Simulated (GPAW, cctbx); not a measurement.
# Reading charge transfer from structure factors

(PbSe)1(SnSe)1, P4/mmm (no. 123), a = 4.3272 Å, b = 4.3272 Å, c = 6.1603 Å, α = 90.00°, β = 90.00°, γ = 90.00°.

| atom | mult. | x | y | z |
| --- | --- | --- | --- | --- |
| Pb1 | 1 | 0 | 0 | 0 |
| Sn1 | 1 | 1/2 | 1/2 | 1/2 |
| Se1 | 1 | 1/2 | 1/2 | 0 |
| Se2 | 1 | 0 | 0 | 1/2 |

The cell is a (PbSe)1(SnSe)1 superlattice along [001] of the rock-salt type, started at the mean lattice constant and relaxed freely, with no substrate.

Absolute values of the static structure factors of the conventional cell from DFT (PBE, GPAW) against free spherical atoms, in electrons:

| hkl | d (Å) | free atoms | crystal |
| --- | --- | --- | --- |
| 001 | 6.160 | 31.42 | 31.42 |
| 100 | 4.327 | 30.90 | 30.89 |
| 101 | 3.541 | 58.99 | 58.62 |
| 002 | 3.080 | 172.40 | 172.62 |
| 110 | 3.060 | 172.14 | 172.34 |
| 111 | 2.740 | 29.59 | 29.61 |
| 102 | 2.509 | 29.22 | 29.23 |
| 112 | 2.171 | 157.10 | 157.01 |
| 200 | 2.164 | 156.93 | 156.84 |
| 003 | 2.053 | 28.21 | 28.25 |

**Question.** Which way does charge move, and which reflections show it best?

Project each element's phase sum on the total phase. |F| rises if density moves to atoms that scatter in phase and falls if it moves to atoms that scatter against it; the rule is for low angles, since changes of shape take over beyond. Where all elements are in phase the terms compete, and the compactness of the donor's and the acceptor's density matters too.

| hkl | Pb in phase | Sn in phase | Se in phase | change (e) | (%) |
| --- | --- | --- | --- | --- | --- |
| 001 | +1.0 | -1.0 | 0.0 | 0.00 | 0.0 |
| 100 | +1.0 | -1.0 | 0.0 | -0.01 | 0.0 |
| 101 | +1.0 | +1.0 | -2.0 | -0.37 | -0.6 |
| 002 | +1.0 | +1.0 | +2.0 | +0.22 | +0.1 |
| 110 | +1.0 | +1.0 | +2.0 | +0.20 | +0.1 |
| 111 | +1.0 | -1.0 | 0.0 | +0.02 | +0.1 |
| 102 | +1.0 | -1.0 | 0.0 | +0.01 | 0.0 |
| 112 | +1.0 | +1.0 | +2.0 | -0.08 | -0.1 |

Low-angle reflections that set elements apart and change by more than 0.05 e: 101 (001, 100, 111 and 102 hardly move and tell little). The sign fits a gain of density on Se and a loss on Pb and Sn. The best witness is 101, -0.6 %, where Se enters with -2.0. The real-space density agrees: Voronoi charges Pb +0.30, Sn +0.26, Se -0.28 e. The shortest bond, Pb–Se, has Δρ = +0.03 e/Å³ at its midpoint.

What the underlying runs cost (SnPbSe2), on shared hosts:

| program | run | level | atoms | k-mesh | cutoff | hardware | wall time |
| --- | --- | --- | --- | --- | --- | --- | --- |
| GPAW | relaxation | PBE | 4 | 5×5×4 | 570 eV | 4 MPI ranks of Arm Neoverse N1 | 49 s |
| GPAW | SCF and density | PBE | 4 | 6×6×4 | 450 eV | 4 MPI ranks of Arm Neoverse N1 | 30 s |
| cctbx | structure factors | – | – | – | – | 1 thread of Arm Neoverse N1 | 0.65 s |

Each time is that of one step. Some steps read the files of earlier runs, which need not all be listed here.
